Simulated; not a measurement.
# Sc on Pt(100): change of the work function, part 2 of 4

Wanted: Δφ(θ) for Sc/Pt(100), starting from the hollow site.

Plane-wave DFT, PBE, built-in PAW (the session's first sound run).

So far, work function, upper face (eV): step 2 (the clean slab) 5.65.

### 3. The covered slab, k-mesh 4×4×1, coverage 0.111 ML

System of this step: Sc/Pt(100). The cell holds 37 atoms: 36 Pt and 1 Sc. Its edges and angles: a = 8.316 Å, b = 8.316 Å, c = 26.472 Å, α = 90.0°, β = 90.0°, γ = 90.0°. Vacuum lies along c.

The clean slab as it ended is repeated in the plane and the adsorbate is set on one face; the cell's size fixes the coverage, and the k-mesh shrinks with it to keep the sampling density about even. Adsorbate and upper layers relax, since the dipole depends on the height.

File input.yaml:

```yaml
crystal:
  lattice:
    - [8.3155757469, 0.0, 0.0]
    - [0.0, 8.3155757469, 0.0]
    - [0.0, 0.0, 26.47235771]
  atoms:
    - { symbol: Pt, position: [0.1666666667, 0.1666666667, 0.3399772736] }
    - { symbol: Pt, position: [0.0, 0.0, 0.4140167687] }
    - { symbol: Pt, position: [0.1666666667, 0.1666666667, 0.4895246803] }
    - { symbol: Pt, position: [0.0, 0.0, 0.5638495075] }
    - { symbol: Pt, position: [0.1666666667, 0.5, 0.3399772736] }
    - { symbol: Pt, position: [0.0, 0.3333333333, 0.4140167687] }
    - { symbol: Pt, position: [0.1666666667, 0.5, 0.4895246803] }
    - { symbol: Pt, position: [0.0, 0.3333333333, 0.5638495075] }
    - { symbol: Pt, position: [0.1666666667, 0.8333333333, 0.3399772736] }
    - { symbol: Pt, position: [0.0, 0.6666666667, 0.4140167687] }
    - { symbol: Pt, position: [0.1666666667, 0.8333333333, 0.4895246803] }
    - { symbol: Pt, position: [0.0, 0.6666666667, 0.5638495075] }
    - { symbol: Pt, position: [0.5, 0.1666666667, 0.3399772736] }
    - { symbol: Pt, position: [0.3333333333, 0.0, 0.4140167687] }
    - { symbol: Pt, position: [0.5, 0.1666666667, 0.4895246803] }
    - { symbol: Pt, position: [0.3333333333, 0.0, 0.5638495075] }
    - { symbol: Pt, position: [0.5, 0.5, 0.3399772736] }
    - { symbol: Pt, position: [0.3333333333, 0.3333333333, 0.4140167687] }
    - { symbol: Pt, position: [0.5, 0.5, 0.4895246803] }
    - { symbol: Pt, position: [0.3333333333, 0.3333333333, 0.5638495075] }
    - { symbol: Pt, position: [0.5, 0.8333333333, 0.3399772736] }
    - { symbol: Pt, position: [0.3333333333, 0.6666666667, 0.4140167687] }
    - { symbol: Pt, position: [0.5, 0.8333333333, 0.4895246803] }
    - { symbol: Pt, position: [0.3333333333, 0.6666666667, 0.5638495075] }
    - { symbol: Pt, position: [0.8333333333, 0.1666666667, 0.3399772736] }
    - { symbol: Pt, position: [0.6666666667, 0.0, 0.4140167687] }
    - { symbol: Pt, position: [0.8333333333, 0.1666666667, 0.4895246803] }
    - { symbol: Pt, position: [0.6666666667, 0.0, 0.5638495075] }
    - { symbol: Pt, position: [0.8333333333, 0.5, 0.3399772736] }
    - { symbol: Pt, position: [0.6666666667, 0.3333333333, 0.4140167687] }
    - { symbol: Pt, position: [0.8333333333, 0.5, 0.4895246803] }
    - { symbol: Pt, position: [0.6666666667, 0.3333333333, 0.5638495075] }
    - { symbol: Pt, position: [0.8333333333, 0.8333333333, 0.3399772736] }
    - { symbol: Pt, position: [0.6666666667, 0.6666666667, 0.4140167687] }
    - { symbol: Pt, position: [0.8333333333, 0.8333333333, 0.4895246803] }
    - { symbol: Pt, position: [0.6666666667, 0.6666666667, 0.5638495075] }
    - { symbol: Sc, position: [0.1666666667, 0.1666666667, 0.6600227264] }
kpoints:
  mp_grid: { grid: [4, 4, 1] }
hamiltonian:
  xc: pbe
scf:
  occupations: { method: fermi_dirac, width: 0.1 }
  convergence: { dr2_threshold: 1.0e-08 }
efield:
  axis: 3
  dipole_correction: true
  ramp_position: 0.97
  ramp_width: 0.06
relax:
  f_tol: 0.02
  max_steps: 60
  constraints:
    - { sites: [0, 1, 4, 5, 8, 9, 12, 13, 16, 17, 20, 21, 24, 25, 28, 29, 32, 33] }
output:
  bader: true
  write_potential: true
  write_density: true
  volumetric_format: npy
```

Run with:

```sh
dft run input.yaml --threads 4 --pin off --max-ram 12288MiB --backend cpu --events-out ev --progress --plain --runs-dir out
```

Numbers of over 12 decimals in the logs are rounded to 6 here.

The program printed:

```text
[...]
Crystal: 37 atoms, lattice volume = 1830.532 Å³
Basis set: ecut = 420 eV, 35825 PW (Γ), exchange–correlation on 120×120×360 points (8 copies of the dense FFT grid, shifted against one another)
Bands: 396, of which v1, the nominal top of the filled ones, is band 330 counted from 1 (329 counted from 0)
Symmetry: 8 space group operations
[...]
k-points: 6 of 16
[...]
SCF iter   1: F=—  HF=-452950.447621 eV  |F-HF|=—  |Δ(HF+E_count)|=         —  Δρ=8.48e-3  dr2=1.60e1  ethr=1.77e-3  p=0.616 e·Å  D=6.09e-2 V/Å  ΔV_dip=-1.61 eV  dr2_dipole=5.68e0  V_vac-E_F(+/−)=3.51/5.13 eV  ⟨swp⟩=7.3  Hψ=9584  notcnv=0  defer=124
[...]
SCF iter  12: F=-452950.117237 eV  HF=-452950.117236 eV  |F-HF|=6.56e-8  |Δ(HF+E_count)|=   6.00e-9  Δρ=4.94e-7  dr2=8.55e-9  ethr=1.52e-12  p=0.946 e·Å  D=9.35e-2 V/Å  ΔV_dip=-2.48 eV  dr2_dipole=1.02e-9  V_vac-E_F(+/−)=3.18/5.66 eV  ⟨swp⟩=8.2  Hψ=16581  notcnv=0
SCF 1 converged in 12 iterations: F = -452950.117237 eV  dr2 = 8.55e-9
[...]
relax step   1: F+E_penalty+E_count = -452950.11723652 eV  Δ(F+E_penalty+E_count) = +0.000e0 eV  max|allowed force component| = 4.066e0 eV/Å  Δτ_max = 0.0000 Å  (12 SCF iters, accepted)
[...]
SCF iter  11: F=-452951.160389 eV  HF=-452951.160389 eV  |F-HF|=2.78e-8  |Δ(HF+E_count)|=   1.31e-7  Δρ=4.16e-7  dr2=7.46e-9  ethr=1.52e-12  p=0.961 e·Å  D=9.50e-2 V/Å  ΔV_dip=-2.52 eV  dr2_dipole=5.94e-11  V_vac-E_F(+/−)=3.14/5.66 eV  ⟨swp⟩=8.0  Hψ=16177  notcnv=0
SCF 2 converged in 11 iterations: F = -452951.160389 eV  dr2 = 7.46e-9
[...]
relax step   2: F+E_penalty+E_count = -452951.16038905 eV  Δ(F+E_penalty+E_count) = -1.043e0 eV  max|allowed force component| = 4.154e0 eV/Å  Δτ_max = 0.1950 Å  (11 SCF iters, accepted)
SCF iter   1: F=—  HF=-452952.121593 eV  |F-HF|=—  |Δ(HF+E_count)|=         —  Δρ=3.30e-3  dr2=5.80e-1  ethr=6.57e-4  p=0.961 e·Å  D=9.50e-2 V/Å  ΔV_dip=-2.52 eV  dr2_dipole=1.40e-1  V_vac-E_F(+/−)=3.15/5.67 eV  ⟨swp⟩=4.0  Hψ=4829  notcnv=0  defer=172
[...]
SCF iter  12: F=-452952.088022 eV  HF=-452952.088022 eV  |F-HF|=1.43e-8  |Δ(HF+E_count)|=   3.09e-8  Δρ=1.97e-7  dr2=1.42e-9  ethr=1.52e-12  p=0.920 e·Å  D=9.10e-2 V/Å  ΔV_dip=-2.41 eV  dr2_dipole=3.36e-17  V_vac-E_F(+/−)=3.25/5.66 eV  ⟨swp⟩=8.7  Hψ=14183  notcnv=0
SCF 3 converged in 12 iterations: F = -452952.088022 eV  dr2 = 1.42e-9
relax step   3: F+E_penalty+E_count = -452952.08802161 eV  Δ(F+E_penalty+E_count) = -9.276e-1 eV  max|allowed force component| = 3.473e0 eV/Å  Δτ_max = 0.1963 Å  (12 SCF iters, accepted)
[...]
relax step   4: F+E_penalty+E_count = -452952.70152120 eV  Δ(F+E_penalty+E_count) = -6.135e-1 eV  max|allowed force component| = 1.798e0 eV/Å  Δτ_max = 0.1942 Å  (12 SCF iters, accepted)
[...]
relax step   5: F+E_penalty+E_count = -452952.91567259 eV  Δ(F+E_penalty+E_count) = -2.142e-1 eV  max|allowed force component| = 4.524e-1 eV/Å  Δτ_max = 0.2000 Å  (12 SCF iters, accepted)
[...]
relax step   6: F+E_penalty+E_count = -452952.92626313 eV  Δ(F+E_penalty+E_count) = -1.059e-2 eV  max|allowed force component| = 1.231e-1 eV/Å  Δτ_max = 0.0312 Å  (11 SCF iters, accepted)
SCF iter   1: F=—  HF=-452952.930296 eV  |F-HF|=—  |Δ(HF+E_count)|=         —  Δρ=4.09e-4  dr2=1.57e-2  ethr=2.61e-5  p=0.697 e·Å  D=6.89e-2 V/Å  ΔV_dip=-1.82 eV  dr2_dipole=4.73e-3  V_vac-E_F(+/−)=3.84/5.67 eV  ⟨swp⟩=2.0  Hψ=3597  notcnv=0  defer=183
[...]
SCF iter   9: F=-452952.928553 eV  HF=-452952.928553 eV  |F-HF|=2.74e-8  |Δ(HF+E_count)|=   5.29e-8  Δρ=3.58e-7  dr2=5.77e-9  ethr=1.52e-12  p=0.701 e·Å  D=6.93e-2 V/Å  ΔV_dip=-1.83 eV  dr2_dipole=4.62e-12  V_vac-E_F(+/−)=3.83/5.67 eV  ⟨swp⟩=9.2  Hψ=15050  notcnv=0
SCF 7 converged in 9 iterations: F = -452952.928553 eV  dr2 = 5.77e-9
[...]
relax step   7: F+E_penalty+E_count = -452952.92855322 eV  Δ(F+E_penalty+E_count) = -2.290e-3 eV  max|allowed force component| = 3.137e-3 eV/Å  Δτ_max = 0.0067 Å  (9 SCF iters, accepted)
NSCF: frozen V_eff on 6 k-points
the search or the solves at the SCF's close may have found levels that the self-consistency loop had missed (the run counts none). By its estimate they hold under 1e-12 electrons; where the run keeps them, the occupations were computed again with them
[...]
SCF converged after 9 iterations
Free energy (F): -452952.928553 eV
[...]
Internal energy: -452950.968345 eV  (E = F + TS)
E sigma→0 (E₀):  -452951.948449 eV
Entropy (-TS):   -1.960208 eV (-52.979 meV/atom)
Fermi energy:    3.737167 eV
Dipole field:    D = 0.069288 V/Å  (p = 0.700928 e·Å, saw-weighted, corrected)
Work function:   Φ+ = 3.8342 eV   Φ− = 5.6685 eV
[...]
--- Forces (eV/Å), atoms counted from 1 ---
  atom   1  Pt     0.00000000     0.00000000    -0.05618241
  atom   2  Pt     0.06332089     0.06332089     0.20479078
  atom   3  Pt     0.00000000     0.00000000     0.00253872
  atom   4  Pt    -0.00037729    -0.00037729    -0.00080538
  atom   5  Pt     0.00000000     0.01342181    -0.07714467
  atom   6  Pt     0.06332089    -0.06332089     0.20479078
  atom   7  Pt     0.00000000    -0.00057332    -0.00010127
  atom   8  Pt    -0.00037729     0.00037729    -0.00080538
  atom   9  Pt     0.00000000    -0.01342181    -0.07714467
  atom  10  Pt     0.00665911     0.00000000     0.08514902
  atom  11  Pt     0.00000000     0.00057332    -0.00010127
  atom  12  Pt     0.00111266     0.00000000     0.00313745
  atom  13  Pt     0.01342181     0.00000000    -0.07714467
  atom  14  Pt    -0.06332089     0.06332089     0.20479078
  atom  15  Pt    -0.00057332     0.00000000    -0.00010127
  atom  16  Pt     0.00037729    -0.00037729    -0.00080538
  atom  17  Pt     0.02180373     0.02180373    -0.10399919
  atom  18  Pt    -0.06332089    -0.06332089     0.20479078
  atom  19  Pt    -0.00008536    -0.00008536     0.00133308
  atom  20  Pt     0.00037729     0.00037729    -0.00080538
  atom  21  Pt     0.02180373    -0.02180373    -0.10399919
  atom  22  Pt    -0.00665911     0.00000000     0.08514902
  atom  23  Pt    -0.00008536     0.00008536     0.00133308
  atom  24  Pt    -0.00111266     0.00000000     0.00313745
  atom  25  Pt    -0.01342181     0.00000000    -0.07714467
  atom  26  Pt     0.00000000     0.00665911     0.08514902
  atom  27  Pt     0.00057332     0.00000000    -0.00010127
  atom  28  Pt     0.00000000     0.00111266     0.00313745
  atom  29  Pt    -0.02180373     0.02180373    -0.10399919
  atom  30  Pt     0.00000000    -0.00665911     0.08514902
  atom  31  Pt     0.00008536    -0.00008536     0.00133308
  atom  32  Pt     0.00000000    -0.00111266     0.00313745
  atom  33  Pt    -0.02180373    -0.02180373    -0.10399919
  atom  34  Pt    -0.00000000     0.00000000    -0.39127965
  atom  35  Pt     0.00008536     0.00008536     0.00133308
  atom  36  Pt    -0.00000000     0.00000000    -0.00166056
  atom  37  Sc     0.00000000     0.00000000    -0.00281862
  max |Σ_I F_I| component: 3.68e-5 eV/Å
--- Band table (eV; the first three rows and the last of 6) ---
  k-point 0: bands = [... 326 lower, 3.3868, 3.5172, 3.5710, 3.6435, 3.6435, 3.6690, 3.7152, 3.7374, ... 62 higher]
  k-point 1: bands = [... 326 lower, 3.6296, 3.6407, 3.6841, 3.6912, 3.7258, 3.7260, 3.7531, 3.7558, ... 62 higher]
  k-point 2: bands = [... 326 lower, 3.6581, 3.6795, 3.7025, 3.7164, 3.7357, 3.7426, 3.8353, 3.8673, ... 62 higher]
  k-point 5: bands = [... 326 lower, 3.7707, 3.7782, 3.8332, 3.8332, 3.8875, 3.8887, 4.1535, 4.2690, ... 62 higher]
--- Relaxed structure (7 steps of the walk, 7 accepted, 0 SCFs on fresh bases) ---
  F+E_penalty+E_count = -452952.92855322 eV   max|allowed force component| = 3.137e-3 eV/Å
  atoms:
    - { symbol: Pt, position: [0.166667, 0.166667, 0.3399772736] }
    - { symbol: Pt, position: [1.6666659794015238e-11, 1.6666659794015238e-11, 0.4140167687] }
    - { symbol: Pt, position: [0.166667, 0.166667, 0.491779] }
    - { symbol: Pt, position: [-0.00401707, -0.00401707, 0.568526] }
    - { symbol: Pt, position: [0.166667, 0.500000, 0.3399772736] }
    - { symbol: Pt, position: [1.6666659794015238e-11, 0.333333, 0.4140167687] }
    - { symbol: Pt, position: [0.166667, 0.498646, 0.490284] }
    - { symbol: Pt, position: [-0.00401707, 0.337350, 0.568526] }
    - { symbol: Pt, position: [0.166667, 0.833333, 0.3399772736] }
    - { symbol: Pt, position: [1.6666659794015238e-11, 0.666667, 0.4140167687] }
    - { symbol: Pt, position: [0.166667, 0.834688, 0.490284] }
    - { symbol: Pt, position: [-0.000755461, 0.666667, 0.564324] }
    - { symbol: Pt, position: [0.500000, 0.166667, 0.3399772736] }
    - { symbol: Pt, position: [0.333333, 1.6666659794015238e-11, 0.4140167687] }
    - { symbol: Pt, position: [0.498646, 0.166667, 0.490284] }
    - { symbol: Pt, position: [0.337350, -0.00401707, 0.568526] }
    - { symbol: Pt, position: [0.500000, 0.500000, 0.3399772736] }
    - { symbol: Pt, position: [0.333333, 0.333333, 0.4140167687] }
    - { symbol: Pt, position: [0.499747, 0.499747, 0.489390] }
    - { symbol: Pt, position: [0.337350, 0.337350, 0.568526] }
    - { symbol: Pt, position: [0.500000, 0.833333, 0.3399772736] }
    - { symbol: Pt, position: [0.333333, 0.666667, 0.4140167687] }
    - { symbol: Pt, position: [0.499747, 0.833586, 0.489390] }
    - { symbol: Pt, position: [0.334089, 0.666667, 0.564324] }
    - { symbol: Pt, position: [0.833333, 0.166667, 0.3399772736] }
    - { symbol: Pt, position: [0.666667, 1.6666659794015238e-11, 0.4140167687] }
    - { symbol: Pt, position: [0.834688, 0.166667, 0.490284] }
    - { symbol: Pt, position: [0.666667, -0.000755461, 0.564324] }
    - { symbol: Pt, position: [0.833333, 0.500000, 0.3399772736] }
    - { symbol: Pt, position: [0.666667, 0.333333, 0.4140167687] }
    - { symbol: Pt, position: [0.833586, 0.499747, 0.489390] }
    - { symbol: Pt, position: [0.666667, 0.334089, 0.564324] }
    - { symbol: Pt, position: [0.833333, 0.833333, 0.3399772736] }
    - { symbol: Pt, position: [0.666667, 0.666667, 0.4140167687] }
    - { symbol: Pt, position: [0.833586, 0.833586, 0.489390] }
    - { symbol: Pt, position: [0.666667, 0.666667, 0.564241] }
    - { symbol: Sc, position: [0.166667, 0.166667, 0.629240] }
--- Bader charges: 37 sites ---
  site symbol  charge [e]  shift [e]
     0     Pt     -0.0500     0.0000
     1     Pt      0.0517     0.0000
     2     Pt      0.0321     0.0000
     3     Pt     -0.3377     0.0001
     4     Pt     -0.0518     0.0000
     5     Pt      0.0517     0.0000
     6     Pt      0.0264     0.0000
     7     Pt     -0.3377     0.0001
     8     Pt     -0.0517     0.0000
     9     Pt      0.0532     0.0000
    10     Pt      0.0264     0.0000
    11     Pt     -0.0856     0.0000
    12     Pt     -0.0517     0.0000
    13     Pt      0.0517     0.0000
    14     Pt      0.0264     0.0000
    15     Pt     -0.3377     0.0001
    16     Pt     -0.0458     0.0000
    17     Pt      0.0518     0.0000
    18     Pt      0.0276     0.0000
    19     Pt     -0.3377     0.0001
    20     Pt     -0.0458     0.0000
    21     Pt      0.0532     0.0000
    22     Pt      0.0276     0.0000
    23     Pt     -0.0857     0.0000
    24     Pt     -0.0518     0.0000
    25     Pt      0.0532     0.0000
    26     Pt      0.0264     0.0000
    27     Pt     -0.0856     0.0000
    28     Pt     -0.0458     0.0000
    29     Pt      0.0532     0.0000
    30     Pt      0.0276     0.0000
    31     Pt     -0.0856     0.0000
    32     Pt     -0.0458     0.0000
    33     Pt      0.0569     0.0000
    34     Pt      0.0276     0.0000
    35     Pt     -0.0655     0.0000
    36     Sc      1.4748     0.0003
  estimated error of the sums over rays = 5.4e-4 e
```

The job ended after 17 min (4 threads of Intel Xeon Platinum 8259CL at 2.50GHz (Skylake/Cascade Lake), shared host; peak memory 9.2 GiB; 68 min of CPU time).

The steps of the relaxation:

```tsv
step	energy less that of the first step (eV)	largest force component (eV/Å)
1	0.0000	4.0663
2	-1.0432	4.1536
3	-1.9708	3.4731
4	-2.5843	1.7981
5	-2.7984	0.4524
6	-2.8090	0.1231
7	-2.8113	0.0031
```

The run keeps the 8 symmetry operations that it works with, so distortions that break them were not tested.

The atoms that moved most (Å):

```tsv
atom	dx	dy	dz	length
Sc37	0.000	0.000	-0.815	0.815
Pt20	0.033	0.033	0.124	0.132
Pt16	0.033	-0.033	0.124	0.132
Pt8	-0.033	0.033	0.124	0.132
Pt4	-0.033	-0.033	0.124	0.132
Pt3	0.000	0.000	0.060	0.060
Pt27	0.011	0.000	0.020	0.023
Pt11	0.000	0.011	0.020	0.023
```

The relaxed structure:

```xyz
37
Lattice="8.3156 0.0000 0.0000 0.0000 8.3156 0.0000 0.0000 0.0000 26.4724" Properties=species:S:1:pos:R:3
Pt    1.3859    1.3859    9.0000
Pt    0.0000    0.0000   10.9600
Pt    1.3859    1.3859   13.0186
Pt   -0.0334   -0.0334   15.0502
Pt    1.3859    4.1578    9.0000
Pt    0.0000    2.7719   10.9600
Pt    1.3859    4.1465   12.9790
Pt   -0.0334    2.8053   15.0502
Pt    1.3859    6.9296    9.0000
Pt    0.0000    5.5437   10.9600
Pt    1.3859    6.9409   12.9790
Pt   -0.0063    5.5437   14.9390
Pt    4.1578    1.3859    9.0000
Pt    2.7719    0.0000   10.9600
Pt    4.1465    1.3859   12.9790
Pt    2.8053   -0.0334   15.0502
Pt    4.1578    4.1578    9.0000
Pt    2.7719    2.7719   10.9600
Pt    4.1557    4.1557   12.9553
Pt    2.8053    2.8053   15.0502
Pt    4.1578    6.9296    9.0000
Pt    2.7719    5.5437   10.9600
Pt    4.1557    6.9317   12.9553
Pt    2.7781    5.5437   14.9390
Pt    6.9296    1.3859    9.0000
Pt    5.5437    0.0000   10.9600
Pt    6.9409    1.3859   12.9790
Pt    5.5437   -0.0063   14.9390
Pt    6.9296    4.1578    9.0000
Pt    5.5437    2.7719   10.9600
Pt    6.9317    4.1557   12.9553
Pt    5.5437    2.7781   14.9390
Pt    6.9296    6.9296    9.0000
Pt    5.5437    5.5437   10.9600
Pt    6.9317    6.9317   12.9553
Pt    5.5437    5.5437   14.9368
Sc    1.3859    1.3859   16.6575
```

This step gave:

- energy at zero smearing: -452951.9484 eV
- work function, upper face: 3.834 eV
- work function, lower face: 5.668 eV
- dipole along the normal: 0.7009 e·Å
- step between the vacuum levels: -1.834 eV

Running mean over 1.96 Å of the planar mean; the ramp of the sawtooth is left out. Table of electron's electrostatic potential energy less the Fermi level by z:

```tsv
z (Å)	electron's electrostatic potential energy less the Fermi level (eV)
4	5.67
5	5.67
6	5.63
7	4.96
8	-3.02
9	-11.3
10	-12.0
11	-12.1
12	-11.6
13	-12.0
14	-11.3
15	-11.3
16	-4.15
17	2.75
18	3.60
19	3.82
20	3.83
21	3.83
22	3.83
23	3.83
```

The relaxation took 7 steps and lowered the energy by 2.8 eV; the largest force on the free atoms ends at 0.0031 eV/Å.

The covered face has 3.83 eV, -1.81 eV against the clean one; the bare back face has moved by +0.02 eV, a measure of how thin the slab is.

[end of part 2 of 4]

[Logs are printed without paths, hosts, clocks, repeated set-up lines and the standing remarks that a program may print on its own settings, such as how far it seeks lower states.]

[Hosts, paths, dates, database ids (printed as entryN), source tags and the programs' standing remarks are cut or masked in the printed files.]

[Maps of the electrostatic potential energy from the program leave out the sawtooth potential of an applied field or a dipole correction, so their vacuum need not be flat; planar profiles and work functions include it.]
